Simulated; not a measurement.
# Simulated STM of Ti(0001)-(2x1)-Sb surface alloy, part 3 of 3

Wanted: filled- and empty-state images of Ti(0001)-(2x1)-Sb surface alloy.

Plane-wave DFT, PBE-D3(BJ), built-in PAW (the session's first sound run).

So far, work function, upper face (eV): step 2 (relaxation) 3.89; step 3 (band densities for the images) 3.90.

### Step 4. Varying the input

Level of this step: plane-wave DFT, PBE-D3(BJ), built-in PAW; Tersoff-Hamann images.

A run with a changed input: it repeats the earlier run that gave the images with kpoints.mp_grid.grid from [12, 24, 1] to [3, 6, 1]; its output block differs too.

Contents of input.yaml:

```yaml
crystal:
  lattice:
    - [5.9, 0.0, 0.0]
    - [1.475, 2.5547749412, 0.0]
    - [0.0, 0.0, 24.3269]
  atoms:
    - { symbol: Ti, position: [0.33333333, 0.66666667, 0.3494074461] }
    - { symbol: Ti, position: [0.83333333, 0.66666667, 0.3494074461] }
    - { symbol: Ti, position: [0.0, 0.0, 0.4456918062] }
    - { symbol: Ti, position: [0.5, 0.0, 0.4456918062] }
    - { symbol: Ti, position: [0.3375168948, 0.6625783524, 0.5399118253] }
    - { symbol: Ti, position: [0.8404637859, 0.6596319004, 0.537578067] }
    - { symbol: Ti, position: [-0.0084655627, 0.0086279745, 0.6281885694] }
    - { symbol: Sb, position: [0.4967093229, 0.0033989365, 0.6415420982] }
kpoints:
  mp_grid: { grid: [3, 6, 1] }
hamiltonian:
  xc: pbe
  dispersion: d3bj
scf:
  occupations: { method: fermi_dirac, width: 0.05 }
  convergence: { dr2_threshold: 1.0e-09 }
  n_extra_bands: 18
efield:
  axis: 3
  dipole_correction: true
  ramp_position: 0.97
  ramp_width: 0.06
output:
  band_densities: [{ e_range: [-1.0, 0] }, { e_range: [0, 1.0] }]
  write_potential: true
  write_density: true
  volumetric_format: npy
```

Started as:

```bash
$ dft run input.yaml --threads 2 --pin off --max-ram 3072MiB --backend cpu --events-out ev --progress --plain --runs-dir out
```

Numbers of over 12 decimals in the logs are rounded to 6 here.

Output:

```text
[...]
Crystal: 8 atoms, lattice volume = 366.684 Å³
Basis set: ecut = 420 eV, 7061 PW (Γ)
Bands: 68, of which v1, the nominal top of the filled ones, is band 50 counted from 1 (49 counted from 0)
Symmetry: 1 space group operations
[...]
k-points: 10 of 18 (time reversal used)
[...]
SCF iter   1: F=—  HF=-23983.944250 eV  |F-HF|=—  |Δ(HF+E_count)|=         —  Δρ=5.16e-3  dr2=7.71e-1  ethr=1.77e-3  p=0.013 e·Å  D=6.38e-3 V/Å  ΔV_dip=-0.16 eV  dr2_dipole=1.38e-1  V_vac-E_F(+/−)=3.92/4.08 eV  ⟨swp⟩=9.3  Hψ=3399  notcnv=0
[...]
SCF iter  12: F=-23983.931948 eV  HF=-23983.931948 eV  |F-HF|=3.31e-10  |Δ(HF+E_count)|=   1.49e-9  Δρ=2.01e-7  dr2=1.39e-10  ethr=1.01e-12  p=0.052 e·Å  D=2.59e-2 V/Å  ΔV_dip=-0.63 eV  dr2_dipole=7.25e-14  V_vac-E_F(+/−)=3.87/4.50 eV  ⟨swp⟩=10.3  Hψ=1971  notcnv=0
SCF 1 converged in 12 iterations: F = -23983.931948 eV  dr2 = 1.39e-10
[...]
SCF converged after 12 iterations
Free energy (F): -23983.931948 eV
[...]
Internal energy: -23983.808435 eV  (E = F + TS)
E sigma→0 (E₀):  -23983.870191 eV
Entropy (-TS):   -0.123513 eV (-15.439 meV/atom)
Fermi energy:    2.899115 eV
Dipole field:    D = 0.025865 V/Å  (p = 0.052414 e·Å, saw-weighted, corrected)
Work function:   Φ+ = 3.8706 eV   Φ− = 4.4998 eV
[...]
--- Band table (eV; the first three rows and the last of 10) ---
  k-point 0: bands = [... 46 lower, 2.8544, 3.1594, 3.3349, 3.4743, 3.5385, 3.6159, 3.6226, 3.6702, ... 14 higher]
  k-point 1: bands = [... 46 lower, 2.6058, 2.7372, 2.8780, 3.0230, 3.0585, 3.2783, 3.3505, 3.4954, ... 14 higher]
  k-point 2: bands = [... 46 lower, 2.1056, 2.4422, 2.6649, 2.8722, 2.9194, 3.0387, 3.2995, 3.4342, ... 14 higher]
  k-point 9: bands = [... 46 lower, 2.3279, 2.4182, 2.5892, 2.6067, 2.9276, 3.1277, 3.2341, 3.3217, ... 14 higher]
--- Band densities, each state counted as filled ---
  window                                       electrons  max residual (eV)  cut levels
  e_range: [-1, 0]                             11.888889             3.7e-6           0
  e_range: [0, 1]                              14.555556             3.4e-4           0
```

It took 11 s on 2 threads of Intel Xeon Platinum 8488C (Sapphire Rapids), shared host; peak memory 0.82 GiB; 22 s of CPU time.

```csv
quantity,this run,earlier run,difference
"work function, upper face (eV)",3.871,3.903,-0.032
"work function, lower face (eV)",4.500,4.492,0.0079
dipole along the normal (e·Å),0.05241,0.04907,0.0033
decay constant at -1 V (Å⁻¹),1.123,1.137,-0.015
"corrugation at -1 V, setpoint from 3 Å (Å)",0.4137,0.4141,-4.0e-4
decay constant at +1 V (Å⁻¹),0.9970,0.9994,-0.0023
"corrugation at +1 V, setpoint from 3 Å (Å)",0.6069,0.5722,0.035
```

What moves beyond 0.01 in its unit (for the dipole 0.5 % and 5e-5 e·Å, for corrugations under 0.1 Å a tenth of their size): dipole along the normal (+0.00334 e·Å), corrugation at +1 V, setpoint from 3 Å (+0.0347 Å), work function, upper face (-0.0323 eV) and decay constant at -1 V (-0.0149 Å⁻¹).

The change shows in the results, which are not taken further.

### Step 5. A changed input

An input spoilt on purpose, to show how the run answers: it repeats the earlier run that gave the images with efield.amplitude to 0 and efield.dipole_correction from true to false, and scf.max_iter set to 100; its output block differs too.

Changes to input.yaml since step 4:

```diff
@@ -15,3 +15,3 @@
 kpoints:
-  mp_grid: { grid: [3, 6, 1] }
+  mp_grid: { grid: [12, 24, 1] }
 hamiltonian:
@@ -23,7 +23,9 @@
   n_extra_bands: 18
+  max_iter: 100
 efield:
   axis: 3
-  dipole_correction: true
+  dipole_correction: false
   ramp_position: 0.97
   ramp_width: 0.06
+  amplitude: 0
 output:
```

Output:

```text
Error: invalid value for `efield.amplitude`: is zero with dipole_correction: false — the section would apply nothing; set a non-zero amplitude, enable dipole_correction, or remove the block
```

Wall time 0.02 s (2 threads); peak memory 0.039 GiB.

The input was rejected at the start.

The program's message: “Error: invalid value for `efield.amplitude`: is zero with dipole_correction: false — the section would apply nothing; set a non-zero amplitude, enable dipole_correction, or remove the block”

The fault put into the input: a field block that applies nothing.

### Step 6. Results

```json
{
  "work function": "3.90 eV",
  "filled states, sample bias -0.3 V, setpoint the mean density at 3 Å": "corrugation 0.45 Å, highest over Sb",
  "filled states, sample bias -0.3 V, setpoint the mean density at 5 Å": "corrugation 0.28 Å, highest 1.5 Å off the nearest upper atom (Ti)",
  "filled states, sample bias -1 V, setpoint the mean density at 3 Å": "corrugation 0.41 Å, highest 1.5 Å off the nearest upper atom (Ti)",
  "filled states, sample bias -1 V, setpoint the mean density at 5 Å": "corrugation 0.27 Å, highest 1.5 Å off the nearest upper atom (Ti)",
  "filled states, sample bias -2 V, setpoint the mean density at 3 Å": "corrugation 0.25 Å, highest over Sb",
  "filled states, sample bias -2 V, setpoint the mean density at 5 Å": "corrugation 0.15 Å, highest 1.5 Å off the nearest upper atom (Ti)",
  "empty states, sample bias +0.3 V, setpoint the mean density at 3 Å": "corrugation 0.54 Å, highest 1.4 Å off the nearest upper atom (Ti)",
  "empty states, sample bias +0.3 V, setpoint the mean density at 5 Å": "corrugation 0.42 Å, highest 1.4 Å off the nearest upper atom (Ti)",
  "empty states, sample bias +1 V, setpoint the mean density at 3 Å": "corrugation 0.57 Å, highest over Ti",
  "empty states, sample bias +1 V, setpoint the mean density at 5 Å": "corrugation 0.37 Å, highest 1.4 Å off the nearest upper atom (Ti)",
  "empty states, sample bias +2 V, setpoint the mean density at 3 Å": "corrugation 0.57 Å, highest over Ti",
  "empty states, sample bias +2 V, setpoint the mean density at 5 Å": "corrugation 0.29 Å, highest over Ti"
}
```

The bright spots lie over Sb or, by bias and height, over a site between the upper atoms in the filled states and over a site between the upper atoms or, by bias and height, over Ti in the empty states, with corrugations from 0.15 to 0.57 Å. Between 3 and 5 Å the density falls as exp(−2κz) with κ from 0.86 to 1.18 Å⁻¹, so the current drops by a factor of 5.6 to 11 per ångström. The Tersoff-Hamann model takes an s-wave tip and leaves out forces between tip and sample. The in-plane cell was held at the value typed in, not relaxed. Spin-orbit coupling is left out, which matters for the bands of elements this heavy.

[Logs are printed without paths, hosts, clocks, repeated set-up lines and the standing remarks that a program may print on its own settings, such as how far it seeks lower states.]

[Hosts, paths, dates, database ids (printed as entryN), source tags and the programs' standing remarks are cut or masked in the printed files.]
